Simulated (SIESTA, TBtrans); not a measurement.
**Transport through 5 atomic layers of GaAs(001), As-terminated, between Pt(100) leads (relaxed at zero bias, lead layers held)**

Aim: how much does the transmission of 5 atomic layers of GaAs(001), As-terminated, between Pt(100) leads (relaxed at zero bias, lead layers held) hang on the level of theory, and what does each level cost? The current runs along the third cell vector; the first and last atoms are layers of the leads.

Method: PBE, numerical atomic orbitals (DZP), PseudoDojo norm-conserving files converted to PSML; other levels are named step by step, in the first sound run; inputs show where later runs differ, in SIESTA 5.4.2 and TBtrans 5.4.2.

**1. Set-up**

The cell holds 31 atoms: 26 Pt, 3 As and 2 Ga. Cell: a = 3.970 Å, b = 3.970 Å, c = 33.143 Å, α = 90.0°, β = 90.0°, γ = 90.0°. Regions: left electrode layer, 8 atoms (8 Pt); scattering region, 15 atoms (10 Pt, 3 As and 2 Ga); right electrode layer, 8 atoms (8 Pt). The structure's axis is c.

**2. Relaxing the channel**

Contact distances set the coupling to the leads, so they are relaxed before any transport step; the lead layers are held so that they stay copies of the electrode cell.

File RELAX.fdf:

```
SystemLabel RELAX
NumberOfAtoms 31
NumberOfSpecies 3
%block ChemicalSpeciesLabel
  1 78 Pt
  2 33 As
  3 31 Ga
%endblock ChemicalSpeciesLabel
LatticeConstant 1.0 Ang
%block LatticeVectors
  3.970000 0.000000 0.000000
  0.000000 3.970000 0.000000
  0.000000 0.000000 33.142624
%endblock LatticeVectors
AtomicCoordinatesFormat Ang
%block AtomicCoordinatesAndAtomicSpecies
  0.000000 0.000000 0.992500 1
  1.985000 1.985000 0.992500 1
  1.985000 0.000000 2.977500 1
  0.000000 1.985000 2.977500 1
  0.000000 0.000000 4.962500 1
  1.985000 1.985000 4.962500 1
  1.985000 0.000000 6.947500 1
  0.000000 1.985000 6.947500 1
  0.000000 0.000000 8.932500 1
  1.985000 1.985000 8.932500 1
  1.985000 0.000000 10.917500 1
  0.000000 1.985000 10.917500 1
  0.000000 0.000000 12.642804 2
  1.985000 0.000000 14.110808 3
  1.985000 1.985000 15.578812 2
  0.000000 1.985000 17.046816 3
  0.000000 0.000000 18.514819 2
  1.985000 0.000000 20.240124 1
  0.000000 1.985000 20.240124 1
  0.000000 0.000000 22.225124 1
  1.985000 1.985000 22.225124 1
  1.985000 0.000000 24.210124 1
  0.000000 1.985000 24.210124 1
  0.000000 0.000000 26.195124 1
  1.985000 1.985000 26.195124 1
  1.985000 0.000000 28.180124 1
  0.000000 1.985000 28.180124 1
  0.000000 0.000000 30.165124 1
  1.985000 1.985000 30.165124 1
  1.985000 0.000000 32.150124 1
  0.000000 1.985000 32.150124 1
%endblock AtomicCoordinatesAndAtomicSpecies
XC.Functional GGA
XC.Authors PBE
PAO.BasisSize DZP
PAO.EnergyShift 0.01 Ry
PAO.SplitNorm 0.15
Mesh.Cutoff 200 Ry
ElectronicTemperature 1200 K
Spin non-polarized
MaxSCFIterations 100
SCF.MustConverge false
SCF.DM.Tolerance 0.001
SCF.H.Tolerance 0.01 eV
SCF.Mixer.Method Pulay
SCF.Mixer.Weight 0.1
SCF.Mixer.History 8
WriteMullikenPop 1
%block kgrid.MonkhorstPack
  4 0 0 0.0
  0 4 0 0.0
  0 0 1 0.0
%endblock kgrid.MonkhorstPack
Diag.ParallelOverK true
MD.TypeOfRun Broyden
MD.Steps 14
MD.MaxForceTol 0.1 eV/Ang
MD.MaxDispl 0.15 Ang
Geometry.Must.Converge false
WriteForces true
WriteMDXmol true
%block Geometry.Constraints
  atom [1 -- 8]
  atom [24 -- 31]
%endblock Geometry.Constraints
```

Command:

```bash
$ OMP_NUM_THREADS=1 mpirun -n 4 siesta RELAX.fdf > relax.out
```

Output:

```text
[set-up: chosen lines alone; mixer, timer, moment and ruler lines and repeats of a warning are left out throughout]
                           *  WELCOME TO SIESTA  *
reinit: Reading from file RELAX.fdf
reinit: System Label: RELAX
Semicore shell(s) with  8 electrons included in the valence for Pt
Semicore shell(s) with 10 electrons included in the valence for As
Semicore shell(s) with 10 electrons included in the valence for Ga
%block PAO.Basis                 # Define Basis set
# WARNING: This information might be incomplete!
Pt                    5                    # Species label, number of l-shells
 n=5   0   1                         # n, l, Nzeta
   2.496
   1.000
 n=6   0   2                         # n, l, Nzeta
   6.393      4.658
   1.000      1.000
 n=5   1   1                         # n, l, Nzeta
   2.949
   1.000
 n=6   1   1                         # n, l, Nzeta
   6.393
   1.000
 n=5   2   2                         # n, l, Nzeta
   4.859      3.270
   1.000      1.000
As                    4                    # Species label, number of l-shells
 n=4   0   2                         # n, l, Nzeta
   4.878      3.442
   1.000      1.000
 n=4   1   2                         # n, l, Nzeta
   6.330      4.543
   1.000      1.000
 n=3   2   1                         # n, l, Nzeta
   2.547
   1.000
 n=4   2   1                         # n, l, Nzeta
   6.330
   1.000
Ga                    4                    # Species label, number of l-shells
 n=4   0   2                         # n, l, Nzeta
   5.761      4.135
   1.000      1.000
 n=4   1   2                         # n, l, Nzeta
   7.969      5.866
   1.000      1.000
 n=3   2   1                         # n, l, Nzeta
   3.094
   1.000
 n=4   2   1                         # n, l, Nzeta
   7.969
   1.000
%endblock PAO.Basis
siesta: System type = bulk
initatomlists: Number of atoms, orbitals, and projectors:     31   584   922
redata: Spin configuration                          = none
redata: Mesh Cutoff                                 =   200.0000 Ry
redata: Max. number of SCF Iter                     =      100
Total number of electrons:   539.000000
siesta: k-grid: Number of k-points = 11
  [ 1 -- 8 ]
  [ 24 -- 31 ]
                        Begin Broyden opt. move =      0
Attempting to read DM from file... Failed...
InitMesh: MESH = 36 x 36 x 288 = 373248
InitMesh: Mesh cutoff (required, used) =   200.000   208.696 Ry
[...]
iscf     Eharris(eV)        E_KS(eV)     FreeEng(eV)     dDmax    Ef(eV) dHmax(eV)
   scf:    1  -101858.817040  -104072.727574  -104074.250791  1.020028  0.215051223.675693
   scf:    2   313387.011901    27453.142646    27452.677761 38.716372  1.515051**********
   scf:    3   -89454.859604  -103920.354177  -103921.130799 38.952256 -0.872264231.532291
   scf:    4  -103147.419126  -104855.379055  -104856.614876  0.759130 -0.888761113.363332
   scf:    5  -105070.600235  -105036.904897  -105038.322438  0.246951 -1.154150 67.785384
   scf:    6  -104995.398055  -105050.480306  -105051.896124  0.096612 -1.179842 70.444626
   scf:    7  -103428.459249  -104699.523991  -104700.835481  0.321667 -1.453980149.818511
   scf:    8  -105242.814578  -105018.815650  -105020.281060  0.183532 -1.798585 90.820870
   scf:    9  -104680.472481  -105079.956595  -105081.426450  0.277210 -2.201650 59.836412
   scf:   10  -104687.128771  -104910.652219  -104912.032579  0.104696 -2.222881106.612100
   scf:   11  -104969.490001  -105156.197457  -105157.635325  0.232410 -2.172644 26.488514
   scf:   12  -105184.936102  -105174.273270  -105175.776330  0.083214 -2.346811 13.417698
[... 99 or more further cycles, with the geometry moves between them ...]
   scf:    2   286637.173815    25014.759736    25014.294891 47.151244  1.918953**********
   scf:    3  -111320.182427  -105053.643858  -105055.079588 47.132218 -2.347827 69.723252
   scf:    4  -105009.260763  -105089.814910  -105091.276686  0.100128 -2.364357 59.134609
   scf:    5  -105196.806768  -105164.584641  -105166.087746  0.072260 -2.390609 26.793629
   scf:    6  -105175.582365  -105170.474936  -105171.982030  0.008232 -2.388231 20.579705
   scf:    7  -105180.225956  -105176.040835  -105177.551655  0.010104 -2.384191 12.438405
   scf:    8  -105179.463575  -105177.970760  -105179.482278  0.005371 -2.381955  7.868724
   scf:    9  -105179.556992  -105179.205739  -105180.717735  0.007802 -2.378175  1.268540
   scf:   10  -105179.251304  -105179.238240  -105180.750084  0.001224 -2.377637  0.317297
   scf:   11  -105179.240692  -105179.240516  -105180.752187  0.000483 -2.377497  0.024859
   scf:   12  -105179.240239  -105179.240427  -105180.752181  0.000146 -2.377420  0.048688
   scf:   13  -105179.240564  -105179.240511  -105180.752227  0.000155 -2.377432  0.008510
SCF Convergence by DM+H criterion
max |DM_out - DM_in|         :     0.0001552182
max |H_out - H_in|      (eV) :     0.0085095036
SCF cycle converged after 13 iterations
[...]
siesta: E_KS(eV) =          -105179.2405
[...]
Max    0.093461    constrained
[...]
outcoor: Relaxed atomic coordinates (Ang):
[...]
siesta: Final energy (eV):
siesta:  Band Struct. =  -17016.761513
siesta:       Kinetic =   35990.201302
siesta:       Hartree =   56710.359867
siesta:         Edftu =       0.000000
siesta:       Eso     =       0.000000
siesta:    Ext. field =       0.000000
siesta:         Exch. =  -18706.785416
siesta:         Corr. =   -1179.443848
siesta:     Bulk bias =       0.000000
siesta:   Exch.-corr. =  -19886.229264
siesta:  Ion-electron = -152333.647951
siesta:       Ion-ion =  -25659.924465
siesta:       Ekinion =       0.000000
siesta: D3 dispersion =       0.000000
siesta:         Total = -105179.240511
siesta:         Fermi =      -2.377432
siesta: Atomic forces (eV/Ang):
siesta:      1    0.000000   -0.000000    0.041142
siesta:      2   -0.000000   -0.000000   -0.023950
siesta:      3    0.000000    0.000000   -0.014412
siesta:      4   -0.000000    0.000000    0.041155
siesta:      5    0.000000   -0.000000   -0.077913
siesta:      6   -0.000000   -0.000000    0.132005
siesta:      7   -0.000000   -0.000000   -0.057658
siesta:      8   -0.000000    0.000000   -0.267569
siesta:      9    0.000000    0.000000   -0.077094
siesta:     10   -0.000000    0.000000   -0.051771
siesta:     11   -0.000000   -0.000000   -0.085212
siesta:     12    0.000000   -0.000000   -0.042123
siesta:     13   -0.000000   -0.000000   -0.053006
siesta:     14   -0.000000   -0.000001   -0.036749
siesta:     15   -0.000001    0.000001    0.003565
siesta:     16   -0.000000    0.000000    0.046832
siesta:     17    0.000000   -0.000000    0.060313
siesta:     18   -0.000000    0.000000    0.057470
siesta:     19   -0.000000    0.000000    0.091789
siesta:     20   -0.000000   -0.000000    0.093461
siesta:     21   -0.000000    0.000000    0.063464
siesta:     22   -0.000000    0.000000    0.032271
siesta:     23   -0.000000    0.000000    0.033680
siesta:     24    0.000000   -0.000000    0.162573
siesta:     25    0.000000   -0.000000   -0.041426
siesta:     26   -0.000000    0.000000   -0.048408
siesta:     27   -0.000000    0.000000    0.016347
siesta:     28   -0.000000    0.000000   -0.037561
siesta:     29    0.000000   -0.000000    0.027339
siesta:     30    0.000000   -0.000000    0.003006
siesta:     31    0.000000    0.000000   -0.009112
siesta: ----------------------------------------
siesta:    Tot   -0.000003    0.000000   -0.017552
[...]
WARNING: BASIS_ENTHALPY and BASIS_HARRIS_ENTHALPY files are deprecated. They will be removed in future releases.
[...]
Mulliken Atomic Populations:
Atom #   charge [q] valence [e]  Species
     1    -0.000436   18.000436  Pt
     2     0.000248   17.999752  Pt
     3     0.000634   17.999366  Pt
     4    -0.000418   18.000418  Pt
     5     0.002377   17.997623  Pt
     6    -0.001373   18.001373  Pt
     7    -0.007288   18.007288  Pt
     8    -0.001874   18.001874  Pt
     9     0.001564   17.998436  Pt
    10    -0.046299   18.046299  Pt
    11     0.039075   17.960925  Pt
    12     0.201481   17.798519  Pt
    13     0.036716   14.963284  As
    14    -0.526421   13.526421  Ga
    15     0.605799   14.394201  As
    16    -0.529385   13.529385  Ga
    17     0.040437   14.959563  As
    18     0.199336   17.800664  Pt
    19     0.037192   17.962808  Pt
    20     0.003526   17.996474  Pt
    21    -0.044979   18.044979  Pt
    22    -0.002331   18.002331  Pt
    23    -0.007822   18.007822  Pt
    24     0.001282   17.998718  Pt
    25    -0.002406   18.002406  Pt
    26     0.000217   17.999783  Pt
    27     0.001278   17.998722  Pt
    28    -0.000464   18.000464  Pt
    29     0.000215   17.999785  Pt
    30     0.000080   17.999920  Pt
    31     0.000039   17.999961  Pt
--------------------
 Total     0.000000
[...]
Job completed
Job completed
```

Elapsed: 7.5 min, on 4 MPI ranks of Arm Neoverse V1, shared host; peak memory 1.2 GiB.

The steps of the relaxation:

| step | energy less that of the first step (eV) |
| --- | --- |
| 1 | 0.0000 |
| 2 | -0.1404 |
| 3 | -0.3031 |
| 4 | -0.3093 |
| 5 | -0.3211 |

The atoms that moved most (Å):

| atom | dx | dy | dz | length |
| --- | --- | --- | --- | --- |
| As13 | 0.000 | 0.000 | -0.104 | 0.104 |
| As17 | 0.000 | 0.000 | 0.102 | 0.102 |
| Pt12 | 0.000 | 0.000 | 0.077 | 0.077 |
| Pt18 | 0.000 | 0.000 | -0.074 | 0.074 |
| Pt19 | 0.000 | 0.000 | 0.066 | 0.066 |
| Pt11 | 0.000 | 0.000 | -0.064 | 0.064 |
| Pt21 | 0.000 | 0.000 | 0.045 | 0.045 |
| Pt10 | 0.000 | 0.000 | -0.040 | 0.040 |

The relaxed structure:

```cif
data_structure
_symmetry_space_group_name_H-M 'P 1'
_symmetry_Int_Tables_number 1
_cell_length_a 3.9700
_cell_length_b 3.9700
_cell_length_c 33.1426
_cell_angle_alpha 90.000
_cell_angle_beta 90.000
_cell_angle_gamma 90.000
_cell_volume 522.36
loop_
_atom_site_label
_atom_site_type_symbol
_atom_site_fract_x
_atom_site_fract_y
_atom_site_fract_z
_atom_site_occupancy
Pt1 Pt 0.00000 0.00000 0.02995 1
Pt2 Pt 0.50000 0.50000 0.02995 1
Pt3 Pt 0.50000 0.00000 0.08984 1
Pt4 Pt 0.00000 0.50000 0.08984 1
Pt5 Pt 0.00000 0.00000 0.14973 1
Pt6 Pt 0.50000 0.50000 0.14973 1
Pt7 Pt 0.50000 0.00000 0.20962 1
Pt8 Pt 0.00000 0.50000 0.20962 1
Pt9 Pt 0.00000 0.00000 0.26989 1
Pt10 Pt 0.50000 0.50000 0.26832 1
Pt11 Pt 0.50000 0.00000 0.32749 1
Pt12 Pt 0.00000 0.50000 0.33174 1
As13 As 0.00000 0.00000 0.37834 1
Ga14 Ga 0.50000 0.00000 0.42637 1
As15 As 0.50000 0.50000 0.47012 1
Ga16 Ga 0.00000 0.50000 0.51379 1
As17 As 0.00000 0.00000 0.56172 1
Pt18 Pt 0.50000 0.00000 0.60845 1
Pt19 Pt 0.00000 0.50000 0.61269 1
Pt20 Pt 0.00000 0.00000 0.67038 1
Pt21 Pt 0.50000 0.50000 0.67194 1
Pt22 Pt 0.50000 0.00000 0.73109 1
Pt23 Pt 0.00000 0.50000 0.73051 1
Pt24 Pt 0.00000 0.00000 0.79038 1
Pt25 Pt 0.50000 0.50000 0.79038 1
Pt26 Pt 0.50000 0.00000 0.85027 1
Pt27 Pt 0.00000 0.50000 0.85027 1
Pt28 Pt 0.00000 0.00000 0.91016 1
Pt29 Pt 0.50000 0.50000 0.91016 1
Pt30 Pt 0.50000 0.00000 0.97005 1
Pt31 Pt 0.00000 0.50000 0.97005 1
```

This step gave:

* free energy: -105180.7522 eV
* Fermi energy: -2.377 eV
* orbitals: 584
* largest force component on a free atom: 0.09346 eV/Å
* geometry steps: 6

The path lists 5 of the run's 6 geometries; the energy of the last one is missing from the table. From the first geometry to the last the energy changes by -0.324 eV.

**3. Bulk run of the lead**

This step: PBE, numerical atomic orbitals (DZP), PseudoDojo norm-conserving files converted to PSML; periodic bulk run (SIESTA 5.4.2).

System of this step: principal layer of the lead. The cell holds 8 atoms: 8 Pt. Cell: a = 3.970 Å, b = 3.970 Å, c = 7.940 Å, α = 90.0°, β = 90.0°, γ = 90.0°. The structure's axis is c.

First the electrode alone: a periodic run of one principal layer, saved for the self-energies. Its Fermi level is the reference for all that follows.

File ELEC.fdf:

```
SystemLabel ELEC
NumberOfAtoms 8
NumberOfSpecies 3
%block ChemicalSpeciesLabel
  1 78 Pt
  2 33 As
  3 31 Ga
%endblock ChemicalSpeciesLabel
LatticeConstant 1.0 Ang
%block LatticeVectors
  3.970000 0.000000 0.000000
  0.000000 3.970000 0.000000
  0.000000 0.000000 7.940000
%endblock LatticeVectors
AtomicCoordinatesFormat Ang
%block AtomicCoordinatesAndAtomicSpecies
  0.000000 0.000000 0.992500 1
  1.985000 1.985000 0.992500 1
  1.985000 0.000000 2.977500 1
  0.000000 1.985000 2.977500 1
  0.000000 0.000000 4.962500 1
  1.985000 1.985000 4.962500 1
  1.985000 0.000000 6.947500 1
  0.000000 1.985000 6.947500 1
%endblock AtomicCoordinatesAndAtomicSpecies
XC.Functional GGA
XC.Authors PBE
PAO.BasisSize DZP
PAO.EnergyShift 0.01 Ry
PAO.SplitNorm 0.15
Mesh.Cutoff 300 Ry
ElectronicTemperature 300 K
Spin non-polarized
MaxSCFIterations 200
SCF.MustConverge true
SCF.DM.Tolerance 0.0001
SCF.H.Tolerance 0.001 eV
SCF.Mixer.Method Pulay
SCF.Mixer.Weight 0.05
SCF.Mixer.History 10
WriteMullikenPop 1
%block kgrid.MonkhorstPack
  8 0 0 0.0
  0 8 0 0.0
  0 0 12 0.0
%endblock kgrid.MonkhorstPack
Diag.ParallelOverK true
TS.HS.Save true
TS.DE.Save true
```

Command:

```bash
$ OMP_NUM_THREADS=1 mpirun -n 4 siesta ELEC.fdf > periodic.lead.out
```

Output:

```text
[set-up: chosen lines alone; mixer, timer, moment and ruler lines and repeats of a warning are left out throughout]
                           *  WELCOME TO SIESTA  *
reinit: Reading from file ELEC.fdf
reinit: System Label: ELEC
Semicore shell(s) with  8 electrons included in the valence for Pt
Semicore shell(s) with 10 electrons included in the valence for As
Semicore shell(s) with 10 electrons included in the valence for Ga
%block PAO.Basis                 # Define Basis set
# WARNING: This information might be incomplete!
Pt                    5                    # Species label, number of l-shells
 n=5   0   1                         # n, l, Nzeta
   2.496
   1.000
 n=6   0   2                         # n, l, Nzeta
   6.393      4.658
   1.000      1.000
 n=5   1   1                         # n, l, Nzeta
   2.949
   1.000
 n=6   1   1                         # n, l, Nzeta
   6.393
   1.000
 n=5   2   2                         # n, l, Nzeta
   4.859      3.270
   1.000      1.000
As                    4                    # Species label, number of l-shells
 n=4   0   2                         # n, l, Nzeta
   4.878      3.442
   1.000      1.000
 n=4   1   2                         # n, l, Nzeta
   6.330      4.543
   1.000      1.000
 n=3   2   1                         # n, l, Nzeta
   2.547
   1.000
 n=4   2   1                         # n, l, Nzeta
   6.330
   1.000
Ga                    4                    # Species label, number of l-shells
 n=4   0   2                         # n, l, Nzeta
   5.761      4.135
   1.000      1.000
 n=4   1   2                         # n, l, Nzeta
   7.969      5.866
   1.000      1.000
 n=3   2   1                         # n, l, Nzeta
   3.094
   1.000
 n=4   2   1                         # n, l, Nzeta
   7.969
   1.000
%endblock PAO.Basis
siesta: System type = bulk
initatomlists: Number of atoms, orbitals, and projectors:      8   152   256
redata: Spin configuration                          = none
redata: Mesh Cutoff                                 =   300.0000 Ry
redata: Max. number of SCF Iter                     =      200
Total number of electrons:   144.000000
siesta: k-grid: Number of k-points = 424
Attempting to read DM from file... Failed...
InitMesh: MESH = 48 x 48 x 90 = 207360
InitMesh: Mesh cutoff (required, used) =   300.000   355.096 Ry
[...]
iscf     Eharris(eV)        E_KS(eV)     FreeEng(eV)     dDmax    Ef(eV) dHmax(eV)
   scf:    1   -28371.127373   -28402.120645   -28402.149347  1.024533  0.466691  9.488851
   scf:    2   -28409.007988   -28405.614736   -28405.644278  0.077536  0.211273  8.510720
   scf:    3   -28426.274392   -28419.865586   -28419.902505  0.588561 -2.044163  0.101860
   scf:    4   -28419.871325   -28419.872344   -28419.909075  0.014690 -1.982768  0.155258
   scf:    5   -28419.874592   -28419.873744   -28419.911260  0.011533 -2.054573  0.011317
   scf:    6   -28419.873745   -28419.873745   -28419.911264  0.000118 -2.055221  0.009503
   scf:    7   -28419.873738   -28419.873744   -28419.911273  0.000676 -2.060501  0.000355
mix: Pulay -- inversion failed, > SVD [rank/size] 3 / 6
   scf:    8   -28419.873744   -28419.873744   -28419.911273  0.000019 -2.060435  0.000077
SCF Convergence by DM+H criterion
max |DM_out - DM_in|         :     0.0000192685
max |H_out - H_in|      (eV) :     0.0000774599
SCF cycle converged after 8 iterations
[...]
siesta: E_KS(eV) =           -28419.8737
[...]
Max    0.005025    constrained
[...]
siesta: Final energy (eV):
siesta:  Band Struct. =   -4672.665857
siesta:       Kinetic =    8100.713363
siesta:       Hartree =    4254.473955
siesta:         Edftu =       0.000000
siesta:       Eso     =       0.000000
siesta:    Ext. field =       0.000000
siesta:         Exch. =   -4855.865259
siesta:         Corr. =    -313.940213
siesta:     Bulk bias =       0.000000
siesta:   Exch.-corr. =   -5169.805471
siesta:  Ion-electron =  -17576.542011
siesta:       Ion-ion =  -18028.713579
siesta:       Ekinion =       0.000000
siesta: D3 dispersion =       0.000000
siesta:         Total =  -28419.873744
siesta:         Fermi =      -2.060435
[...]
WARNING: BASIS_ENTHALPY and BASIS_HARRIS_ENTHALPY files are deprecated. They will be removed in future releases.
[...]
Mulliken Atomic Populations:
Atom #   charge [q] valence [e]  Species
     1     0.000000   18.000000  Pt
     2    -0.000000   18.000000  Pt
     3     0.000000   18.000000  Pt
     4    -0.000000   18.000000  Pt
     5     0.000000   18.000000  Pt
     6    -0.000000   18.000000  Pt
     7     0.000000   18.000000  Pt
     8    -0.000000   18.000000  Pt
--------------------
 Total     0.000000
[...]
Job completed
Job completed
```

Elapsed: 26 s, on 4 MPI ranks; peak memory 0.84 GiB.

This step gave:

| Item | Value |
| --- | --- |
| free energy | -28419.9113 eV |
| Fermi energy | -2.060 eV |
| orbitals | 152 |
| largest coupling past the next principal layer | 0 eV |

SIESTA lists orbital radii in bohr. The longest on the lead's atoms, 6.39 bohr, is 3.38 Å, so two such orbitals overlap up to 6.77 Å; the nearest atoms of layers two apart are 10.12 Å apart. The projectors of the pseudopotentials let the Hamiltonian reach a little farther than the overlap.

The open system couples each principal layer to its neighbours alone. The stored Hamiltonian has no element past the next layer.

(Part 1 of 3 ends here.)

[Logs are printed without paths, hosts, clocks, repeated set-up lines and the standing remarks that a program may print on its own settings, such as how far it seeks lower states.]

[Hosts, paths, dates, database ids (printed as entryN), source tags and the programs' standing remarks are cut or masked in the printed files.]

[The hand estimate by Mott's formula is printed only where it lies within 25 % of the full integral.]
